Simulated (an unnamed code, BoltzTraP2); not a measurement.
# Band extrema and thermoelectric coefficients of CaBi2W (invented, alpha-NaFeO2 type)

Aim: where do the bands of CaBi2W (invented, alpha-NaFeO2 type) have their extrema, how heavy are electrons and holes, and what Seebeck coefficient follows?

Main program and level: unnamed code; DFT PBEsol, scalar-relativistic, plane waves, PAW.

### Step 1. The starting structure

The structure is trigonal, space group R-3m (No. 166). Conventional cell: a = 4.426 Å, b = 4.426 Å, c = 21.685 Å, α = 90.00°, β = 90.00°, γ = 120.00°. Nearest to Ca lie 6 Bi at 3.13 Å. W has 6 Bi at 3.13 Å nearest. Nearest to Bi lie 3 W at 3.13 Å and 3 Ca at 3.13 Å. Farther neighbours are not listed.

Structure file:

```cif
data_structure
_symmetry_space_group_name_H-M 'R-3m:H'
_symmetry_Int_Tables_number 166
_cell_length_a 4.4265
_cell_length_b 4.4265
_cell_length_c 21.6853
_cell_angle_alpha 90.000
_cell_angle_beta 90.000
_cell_angle_gamma 120.000
_cell_volume 367.97
loop_
_atom_site_label
_atom_site_type_symbol
_atom_site_symmetry_multiplicity
_atom_site_Wyckoff_symbol
_atom_site_fract_x
_atom_site_fract_y
_atom_site_fract_z
_atom_site_occupancy
Ca1 Ca 3 a 0.00000 0.00000 0.00000 1
W1 W 3 b 0.33333 0.66667 0.16667 1
Bi1 Bi 6 c 0.00000 0.00000 0.25000 1
```

### Step 2. A first look on a coarse mesh

A coarse mesh with broad smearing shows cheaply whether there is a gap and how far the cell is from rest. The later settings follow from it.

input.yaml

```yaml
crystal:
  lattice:
    - [2.213244, 1.277817, 7.228425]
    - [-2.213244, 1.277817, 7.228425]
    - [0.0, -2.555634, 7.228425]
  atoms:
    - { symbol: Ca, position: [1.0, 0.0, 0.0] }
    - { symbol: W, position: [0.5, 0.5, 0.5] }
    - { symbol: Bi, position: [0.25, 0.25, 0.25] }
    - { symbol: Bi, position: [0.75, 0.75, 0.75] }
kpoints:
  mp_grid: { grid: [6, 6, 6] }
hamiltonian:
  xc: pbesol
scf:
  occupations: { method: gaussian, width: 0.1 }
output:
  forces: true
  stress: true
  eigenvalues: true
```

The run is started by

```console
$ dft run input.yaml --threads 2 --pin off --max-ram 5120MiB --backend cpu --events-out ev --progress --plain --runs-dir out
```

Numbers of over 12 decimals in the logs are rounded to 6 here.

Log:

```text
basis.fft_grid_basis auto: the FFT boxes are laid along the combinations [[1, 0, -1], [0, 1, -1], [0, 0, 1]] of the cell's own vectors, 4.426, 4.426 and 7.667 Å long. The dense box has 30×30×54 points. Along the cell's own vectors, as sized, it would have 54×54×54, 3.24 times as many. Of the 12 symmetry operations that the crystal satisfies within crystal.symmetry.tolerance (time reversal apart; of a slab, those that [...]
Engine: dft, aarch64-unknown-linux-gnu
Pseudopotentials: kind: paw
Pseudopotential: Ca, paw, valence charge 10, recommended cutoff 420 eV (normal), Ca.paw
Pseudopotential: W, paw, valence charge 14, recommended cutoff 420 eV (normal), W.paw
Pseudopotential: Bi, paw, valence charge 15, recommended cutoff 420 eV (normal), Bi.paw
Functional definition: PBEsol
  exchange = pbesol_x
  correlation = pbesol_c
Crystal: 4 atoms, lattice volume = 122.657 Å³
Basis set: ecut = 420 eV, 2437 PW (Γ), FFT grids on a1−a3, a2−a3, a3, exchange–correlation on 60×60×108 points (8 copies of the dense FFT grid, shifted against one another)
Bands: 33, of which v1, the nominal top of the filled ones, is band 27 counted from 1 (26 counted from 0)
Symmetry: 12 space group operations
Space group: R-3m (ITA 166), of the structure as read, at distance tolerance 5.0e-5 Å
k-points: 32 of 216
Non-local potential: Ca, projectors of the file, l = 0: 3, l = 1: 2, l = 2: 2
Non-local potential: W, projectors of the file, l = 0: 3, l = 1: 2, l = 2: 2, l = 3: 1
Non-local potential: Bi, projectors of the file, l = 0: 2, l = 1: 2, l = 2: 2, l = 3: 2
PAW form: soft (Blöchl's): semilocal exchange-correlation on the pseudo side does not see the compensation charge
PAW frozen core: Ca, regenerated for the run's functional, and the local potential with it (the file was generated under x = pbe(κ = 0.804, μ = 0.219515), c = pbe(β = 0.066725))
PAW frozen core: W, regenerated for the run's functional, and the local potential with it (the file was generated under x = pbe(κ = 0.804, μ = 0.219515), c = pbe(β = 0.066725))
PAW frozen core: Bi, regenerated for the run's functional, and the local potential with it (the file was generated under x = pbe(κ = 0.804, μ = 0.219515), c = pbe(β = 0.066725))
PAW one-centre angular grid: Ca, 110 points (default); XC on 64 Gauss nodes
PAW one-centre angular grid: W, 590 points (default); XC on 64 Gauss nodes
PAW one-centre angular grid: Bi, 590 points (default); XC on 64 Gauss nodes
Initial density: superposition of atomic densities (neutral atoms: chi_scale 0, normalization atom), corrected by the library's trained network
Initial wavefunctions: pseudopotential atomic-orbital guess
Functional: x = pbesol(κ = 0.804, μ = 0.123457), c = pbesol(β = 0.046)
SCF iter   1: F=—  HF=-36531.591486 eV  |F-HF|=—  |Δ(HF+E_count)|=         —  Δρ=7.56e-3  dr2=9.31e-2  ethr=1.77e-3  ⟨swp⟩=8.3  Hψ=5051  notcnv=0
preconditioner: auto → Resta (q_TF=auto, 2.380 Å⁻¹)  ε∞=7.8  [insulator: Δε(μ)=0.108 eV  Ē_g=5.447 eV  σ=0.100 eV  W_gap=0.54  n_scr=28 (ndim 8)  ℏωp=14.2 eV  f_vac=0.000  D(μ)=3.24/eV (n_scr^D=22)  ε∞_Penn≈7.8]
SCF iter   2: F=—  HF=-36531.578574 eV  |F-HF|=—  |Δ(HF+E_count)|=   1.29e-2  Δρ=2.32e-3  dr2=5.73e-3  ethr=1.72e-4  ⟨swp⟩=1.4  Hψ=1328  notcnv=0  defer=7
preconditioner: auto → Kerker (q_TF=auto, 2.380 Å⁻¹)  [metal: Δε(μ)=0.062 eV  Ē_g=5.436 eV  σ=0.100 eV  W_gap=0.33  n_scr=28 (ndim 8)  ℏωp=14.2 eV  f_vac=0.000  D(μ)=4.08/eV (n_scr^D=28)]
SCF iter   3: F=—  HF=-36531.578216 eV  |F-HF|=—  |Δ(HF+E_count)|=   3.58e-4  Δρ=1.08e-3  dr2=1.21e-3  ethr=1.06e-5  ⟨swp⟩=1.9  Hψ=1279  notcnv=0  defer=7
SCF iter   4: F=—  HF=-36531.578178 eV  |F-HF|=—  |Δ(HF+E_count)|=   3.84e-5  Δρ=1.83e-4  dr2=9.75e-5  ethr=2.25e-6  ⟨swp⟩=2.1  Hψ=1289  notcnv=0  defer=7
SCF iter   5: F=—  HF=-36531.578170 eV  |F-HF|=—  |Δ(HF+E_count)|=   7.37e-6  Δρ=8.36e-5  dr2=9.72e-6  ethr=1.81e-7  ⟨swp⟩=2.0  Hψ=1246  notcnv=0  defer=7
SCF iter   6: F=—  HF=-36531.578170 eV  |F-HF|=—  |Δ(HF+E_count)|=   8.38e-7  Δρ=2.95e-5  dr2=1.04e-6  ethr=1.80e-8  ⟨swp⟩=2.4  Hψ=1640  notcnv=0  defer=7
SCF iter   7: F=-36531.578170 eV  HF=-36531.578170 eV  |F-HF|=3.45e-8  |Δ(HF+E_count)|=   1.52e-8  Δρ=6.44e-6  dr2=8.88e-8  ethr=1.85e-10  ⟨swp⟩=6.9  Hψ=5221  notcnv=0
SCF 1 converged in 7 iterations: F = -36531.578170 eV  dr2 = 8.88e-8
  greatest PAW one-centre occupation: 1.000 electrons in one spin orbital (limit 2), on the W atom at site 1 (counted from 0), in its partial waves of l = 0
SCF converged after 7 iterations
Free energy (F): -36531.578170 eV
Harris-Foulkes:  -36531.578170 eV  (|F-HF|=3.45e-8)
Internal energy: -36531.556981 eV  (E = F + TS)
E sigma→0 (E₀):  -36531.567575 eV
Entropy (-TS):   -0.021189 eV (-5.297 meV/atom)
Fermi energy:    9.915474 eV
--- Per-component energies (eV) ---
  E_band       = -579.843754
  E_kinetic    = 1324.007934
  E_local      = -4861.079860  (includes V_loc(G=0)·N_el)
  E_nonlocal   = 1191.575193
  E_hartree    = 1610.710075
  E_xc         = -692.890213
  E_vxc        = -686.440792  (∫ρ·V_xc dr)
  E_paw        = -30294.300259  (= ΣΔE_a)
  E_vpaw       = -769.321365  (= ΣTr[D̂ρ^β])
  E_aug_tail   = -0.000986  (compensation charges beyond the density's cutoff)
  E_ewald      = -4810.098956
  E_core_change = 0.520091  (= ΣΔE_core)
  E_smearing   = -0.021189  (= −TS)
  E_closure    = -0.000000  (closes the sum)
  Σ components = -36531.578170   (vs F -36531.578170, Δ=0.00e0)
--- Forces (eV/Å), atoms counted from 1 ---
  atom   1  Ca    -0.00000000    -0.00000000    -0.00000000
  atom   2  W     -0.00000000     0.00000000    -0.00000000
  atom   3  Bi    -0.00000000     0.00000000    -2.29784149
  atom   4  Bi     0.00000000    -0.00000000     2.29784149
  max |Σ_I F_I| component: 4.44e-16 eV/Å
--- Stress (GPa, compression-positive) ---
       -9.663115       0.000000       0.000000
        0.000000      -9.663115       0.000000
        0.000000       0.000000      -9.528808
  P = ⅓ Tr σ = -9.6183 GPa (-96.183 kbar)
--- Band table (eV; the first three rows and the last of 32) ---
  k-point 0: bands = [... 23 lower, 9.5152, 9.5152, 9.6603, 10.7245, 10.7549, 10.7549, 10.9881, 10.9881, ... 2 higher]
  k-point 1: bands = [... 23 lower, 8.2899, 9.1841, 9.3432, 9.5905, 10.2886, 10.5413, 11.2970, 11.8086, ... 2 higher]
  k-point 2: bands = [... 23 lower, 7.9760, 8.3465, 8.8590, 9.4158, 10.1864, 10.4010, 11.3572, 11.7216, ... 2 higher]
  k-point 31: bands = [... 23 lower, 8.0670, 9.4582, 9.4582, 9.5587, 9.5587, 9.6861, 12.2553, 12.6157, ... 2 higher]
```

Wall time 3.5 s (2 threads of Arm Neoverse V2, shared host); peak memory 0.43 GiB.

Numbers from this step:

* free energy: -36531.5782 eV
* energy at zero smearing: -36531.5676 eV
* smearing term TS: 0.02119 eV
* pressure: -9.618 GPa
* energy per atom: -9132.8919 eV
* volume per atom: 30.66 Å³
* gap on the ground-state mesh: 0 eV

Force by atom:

```csv
atom,x (eV/Å),y (eV/Å),z (eV/Å),size
Ca1,0.00,0.00,0.00,0.00
W2,0.00,0.00,0.00,0.00
Bi3,0.00,0.00,-2.30,2.30
Bi4,0.00,0.00,2.30,2.30
```

The cell starts stretched (-9.6 GPa), and the mesh shows no gap.

### Step 3. Rough relaxation

The start is far from rest, so a rough relaxation on the coarse mesh comes first.

input.yaml: that of step 2 with these lines changed.

```diff
@@ -20 +20,6 @@
   eigenvalues: true
+relax:
+  adjacent_minimum: "off"
+  f_tol: 0.05
+  max_steps: 80
+  cell: { stress_tol: 0.5 }
```

Log:

```text
[...]
Crystal: 4 atoms, lattice volume = 122.657 Å³
Basis set: ecut = 420 eV, 2437 PW (Γ), FFT grids on a1−a3, a2−a3, a3, exchange–correlation on 60×60×108 points (8 copies of the dense FFT grid, shifted against one another)
Bands: 33, of which v1, the nominal top of the filled ones, is band 27 counted from 1 (26 counted from 0)
Symmetry: 12 space group operations
[...]
k-points: 32 of 216
[...]
SCF iter   1: F=—  HF=-36531.591486 eV  |F-HF|=—  |Δ(HF+E_count)|=         —  Δρ=7.56e-3  dr2=9.31e-2  ethr=1.77e-3  ⟨swp⟩=8.3  Hψ=5051  notcnv=0
[...]
SCF iter   7: F=-36531.578170 eV  HF=-36531.578170 eV  |F-HF|=3.46e-8  |Δ(HF+E_count)|=   1.56e-8  Δρ=6.43e-6  dr2=8.87e-8  ethr=1.85e-10  ⟨swp⟩=6.9  Hψ=5212  notcnv=0
SCF 1 converged in 7 iterations: F = -36531.578170 eV  dr2 = 8.87e-8
[...]
relax step   1: F+E_penalty+E_count = -36531.57816952 eV  Δ(F+E_penalty+E_count) = +0.000e0 eV  max|allowed force component| = 2.298e0 eV/Å  Δτ_max = 0.0000 Å  P = -9.618 GPa  Ω = 122.657 Å³  (7 SCF iters, dr2 threshold 1.00e-7 eV, accepted)
Crystal: 4 atoms, lattice volume = 113.505 Å³
Basis set: ecut = 420 eV, 2171 PW (Γ), FFT grids on a1−a3, a2−a3, a3, exchange–correlation on 60×60×108 points (8 copies of the dense FFT grid, shifted against one another)
[...]
iter 1 solved again at ethr=3.89e-4 eV; its pass at ethr=3.10e-3 eV (dr2=2.10e-1 eV) is discarded
[...]
SCF iter   7: F=-36532.672302 eV  HF=-36532.672302 eV  |F-HF|=1.04e-7  |Δ(HF+E_count)|=   2.66e-7  Δρ=9.16e-6  dr2=2.25e-7  ethr=7.41e-10  ⟨swp⟩=5.2  Hψ=5276  notcnv=0
SCF 2 converged in 7 iterations: F = -36532.672302 eV  dr2 = 2.25e-7
relax step   2: F+E_penalty+E_count = -36532.67230195 eV  Δ(F+E_penalty+E_count) = -1.094e0 eV  max|allowed force component| = 9.136e-1 eV/Å  Δτ_max = 0.1950 Å  P = -5.470 GPa  Ω = 113.505 Å³  energy of the carried Pulay correction = +1.082e-3 eV  (7 SCF iters, dr2 threshold 4.00e-7 eV, accepted)
Crystal: 4 atoms, lattice volume = 103.457 Å³
Basis set: ecut = 420 eV, 2009 PW (Γ), FFT grids on a1−a3, a2−a3, a3, exchange–correlation on 60×60×108 points (8 copies of the dense FFT grid, shifted against one another)
[...]
SCF iter   7: F=-36532.861052 eV  HF=-36532.861052 eV  |F-HF|=8.58e-8  |Δ(HF+E_count)|=   2.10e-7  Δρ=1.49e-5  dr2=3.04e-7  ethr=7.41e-10  ⟨swp⟩=7.2  Hψ=5073  notcnv=0
SCF 3 converged in 7 iterations: F = -36532.861052 eV  dr2 = 3.04e-7
relax step   3: F+E_penalty+E_count = -36532.86105162 eV  Δ(F+E_penalty+E_count) = -1.887e-1 eV  max|allowed force component| = 8.861e-1 eV/Å  Δτ_max = 0.1265 Å  P = +3.476 GPa  Ω = 103.457 Å³  energy of the carried Pulay correction = +2.372e-3 eV  (7 SCF iters, dr2 threshold 4.00e-7 eV, accepted)
[...]
relax step   4: F+E_penalty+E_count = -36532.96494564 eV  Δ(F+E_penalty+E_count) = -1.039e-1 eV  max|allowed force component| = 1.170e-1 eV/Å  Δτ_max = 0.0599 Å  P = +0.274 GPa  Ω = 105.437 Å³  energy of the carried Pulay correction = +2.109e-3 eV  (6 SCF iters, dr2 threshold 4.00e-7 eV, accepted)
[...]
relax step   5: F+E_penalty+E_count = -36532.99165132 eV  Δ(F+E_penalty+E_count) = -2.671e-2 eV  max|allowed force component| = 2.137e-1 eV/Å  Δτ_max = 0.0289 Å  P = -0.444 GPa  Ω = 105.252 Å³  energy of the carried Pulay correction = +2.133e-3 eV  (7 SCF iters, dr2 threshold 4.00e-7 eV, accepted)
[...]
relax step   6: F+E_penalty+E_count = -36533.00496264 eV  Δ(F+E_penalty+E_count) = -1.331e-2 eV  max|allowed force component| = 1.394e-1 eV/Å  Δτ_max = 0.0084 Å  P = -0.401 GPa  Ω = 105.150 Å³  energy of the carried Pulay correction = +2.147e-3 eV  (6 SCF iters, dr2 threshold 4.00e-7 eV, accepted)
[...]
relax step   7: F+E_penalty+E_count = -36533.00767369 eV  Δ(F+E_penalty+E_count) = -2.711e-3 eV  max|allowed force component| = 1.127e-2 eV/Å  Δτ_max = 0.0094 Å  P = +0.025 GPa  Ω = 104.789 Å³  energy of the carried Pulay correction = +2.195e-3 eV  (6 SCF iters, dr2 threshold 4.00e-7 eV, accepted)
Basis set: ecut = 420 eV, 2079 PW (Γ), FFT grids on a1−a3, a2−a3, a3, exchange–correlation on 54×54×120 points (8 copies of the dense FFT grid, shifted against one another)
[...]
SCF iter   1: F=—  HF=-36533.006039 eV  |F-HF|=—  |Δ(HF+E_count)|=         —  Δρ=4.09e-4  dr2=7.97e-6  ethr=1.10e-5  ⟨swp⟩=2.2  Hψ=7485  notcnv=0
eigensolver tolerance schedule: the retry pair's looser diagonalisation over-reported the residual by 743.10 of it (diagonalisation noise at an unbounded share of the residual, at the tolerance the schedule requests for it); recorded, not acted on — ethr = c·dr2/N_el stays at c = 1.0e-1
[...]
SCF iter   2: F=—  HF=-36533.006223 eV  |F-HF|=—  |Δ(HF+E_count)|=   1.84e-4  Δρ=2.07e-4  dr2=1.98e-6  ethr=1.48e-8  ⟨swp⟩=3.0  Hψ=2188  notcnv=0
[...]
SCF iter   6: F=-36533.006268 eV  HF=-36533.006268 eV  |F-HF|=0.00e0  |Δ(HF+E_count)|=  4.37e-11  Δρ=9.63e-8  dr2=6.86e-12  ethr=1.00e-12  ⟨swp⟩=2.8  Hψ=3398  notcnv=0
SCF 8 converged in 6 iterations: F = -36533.006268 eV  dr2 = 6.86e-12
relax step   8: F+E_penalty+E_count = -36533.00626826 eV  Δ(F+E_penalty+E_count) = +1.405e-3 eV  max|allowed force component| = 1.097e-2 eV/Å  Δτ_max = 0.0000 Å  P = +0.024 GPa  Ω = 104.789 Å³  stress off target by 7.93e-2 GPa  SCF on the basis re-selected at this cell (its energy is not comparable with the rows above)  (6 SCF iters)
basis re-selected at this cell: Δ(F+E_penalty+E_count) = +1.405e-3 eV, ΔP = -0.001 GPa vs the last step (what re-selecting the basis moved, of the pressure what is left beyond the Pulay correction that the steps carried, after the strain that the cell walked since its last selection, with what the two solves' SCF thresholds leave and, on support functions, any second-order correction that the steps lacked; it is no measure of the basis error at this ecutwfc). The dense FFT grid was sized anew with the basis: this SCF ran on 27×27×60 points, the steps before it on 30×30×54, so part of this shift can come from that change (see relax.cell in the input reference). [rest of the remark cut]
SCF converged after 6 iterations
Free energy (F): -36533.006268 eV
[...]
Internal energy: -36533.004561 eV  (E = F + TS)
E sigma→0 (E₀):  -36533.005415 eV
Entropy (-TS):   -0.001707 eV (-0.427 meV/atom)
Fermi energy:    12.643507 eV
[...]
--- Forces (eV/Å), atoms counted from 1 ---
  atom   1  Ca     0.00000000     0.00000000     0.00000000
  atom   2  W     -0.00000000    -0.00000000    -0.00000000
  atom   3  Bi     0.00000000    -0.00000000    -0.01097137
  atom   4  Bi     0.00000000     0.00000000     0.01097137
  max |Σ_I F_I| component: 2.31e-18 eV/Å
--- Stress (GPa, compression-positive) ---
       -0.003989       0.000000       0.000000
        0.000000      -0.003989      -0.000000
        0.000000       0.000000       0.079264
  P = ⅓ Tr σ = 0.0238 GPa (0.238 kbar)
--- Band table (eV; the first three rows and the last of 32) ---
  k-point 0: bands = [... 23 lower, 11.6313, 12.0481, 12.0481, 12.1569, 13.7895, 14.2919, 14.2919, 14.2985, ... 2 higher]
  k-point 1: bands = [... 23 lower, 10.7981, 11.6628, 11.6815, 12.0130, 12.8171, 13.8358, 14.0354, 14.3465, ... 2 higher]
  k-point 2: bands = [... 23 lower, 10.2839, 10.6704, 11.4564, 11.6579, 13.1209, 13.2011, 13.8151, 14.3885, ... 2 higher]
  k-point 31: bands = [... 23 lower, 10.1544, 12.0634, 12.0634, 12.5719, 13.1508, 13.1508, 14.3983, 15.2550, ... 2 higher]
--- Relaxed structure (7 steps of the walk, 7 accepted, 1 SCFs on fresh bases) ---
  F+E_penalty+E_count = -36533.00626826 eV   max|allowed force component| = 1.097e-2 eV/Å   (the final SCF, on the basis selected at the relaxed cell)
  cell:  # Å, volume = 104.7892 Å³
    - [1.971499, 1.138245, 7.782745]
    - [-1.971499, 1.138245, 7.782745]
    - [0, -2.276490, 7.782745]
  atoms:
    - { symbol: Ca, position: [1.0, -5.551115123125783e-17, 0.0] }
    - { symbol: W, position: [0.500000, 0.500000, 0.500000] }
    - { symbol: Bi, position: [0.238452, 0.238452, 0.238452] }
    - { symbol: Bi, position: [0.761548, 0.761548, 0.761548] }
```

Elapsed: 29 s, on 2 threads; peak memory 0.46 GiB; 57 s of CPU time.

The steps of the relaxation:

```csv
step,energy less that of the first step (eV),largest force component (eV/Å),pressure (GPa),volume (Å³)
1,0.0000,2.2978,-9.62,122.66
2,-1.0941,0.9136,-5.47,113.50
3,-1.2829,0.8861,3.48,103.46
4,-1.3868,0.1170,0.27,105.44
5,-1.4135,0.2137,-0.44,105.25
6,-1.4268,0.1394,-0.40,105.15
7,-1.4295,0.0113,0.02,104.79
8*,-1.4281,0.0110,0.02,104.79
```

Relaxation steps marked * repeat the geometry before them on a plane-wave basis chosen anew for their cell, so energy and pressure can jump there.

Forces are held to the 12 operations that the run works with; a distortion that breaks them can't arise in this run.

```csv
"conventional cell, symmetrised",before,after,change
a (Å),4.426,3.943,-10.9 %
b (Å),4.426,3.943,-10.9 %
c (Å),21.685,23.348,+7.7 %
volume (Å³/atom),30.66,26.20,-14.6 %
```

The atoms that moved most (Å, as changes of fractional coordinates times the final cell):

```csv
atom,dx,dy,dz,length
Bi4,0.000,0.000,0.270,0.270
Bi3,0.000,0.000,-0.270,0.270
```

The relaxed structure:

```xyz
4
Lattice="1.9715 1.1382 7.7827 -1.9715 1.1382 7.7827 0.0000 -2.2765 7.7827" Properties=species:S:1:pos:R:3 pbc="T T T"
Ca    1.9715    1.1382    7.7827
W     0.0000    0.0000   11.6741
Bi    0.0000    0.0000    5.5674
Bi    0.0000    0.0000   17.7808
```

Numbers from this step:

| Item | Value |
| --- | --- |
| free energy | -36533.0063 eV |
| energy at zero smearing | -36533.0054 eV |
| smearing term TS | 0.001707 eV |
| pressure | 0.02376 GPa |
| energy per atom | -9133.2514 eV |
| volume per atom | 26.20 Å³ |
| VBM k | -0.5, -0.5, -0.5 |
| CBM k | 0.3333, -0.5, -0.3333 |
| gap on the ground-state mesh | 0.2159 eV |
| direct gap on the ground-state mesh | 0.3895 eV |

The relaxation ends with a largest force component of 0.011 eV/Å and a pressure of 0.02 GPa.

[end of part 1 of 4]

[Launcher and loader lines and one remark on files are left out of these logs.]

[Logs are printed without paths, hosts, clocks, repeated set-up lines and the standing remarks that a program may print on its own settings, such as how far it seeks lower states.]

[Hosts, paths, dates, database ids (printed as entryN), source tags and the programs' standing remarks are cut or masked in the printed files.]
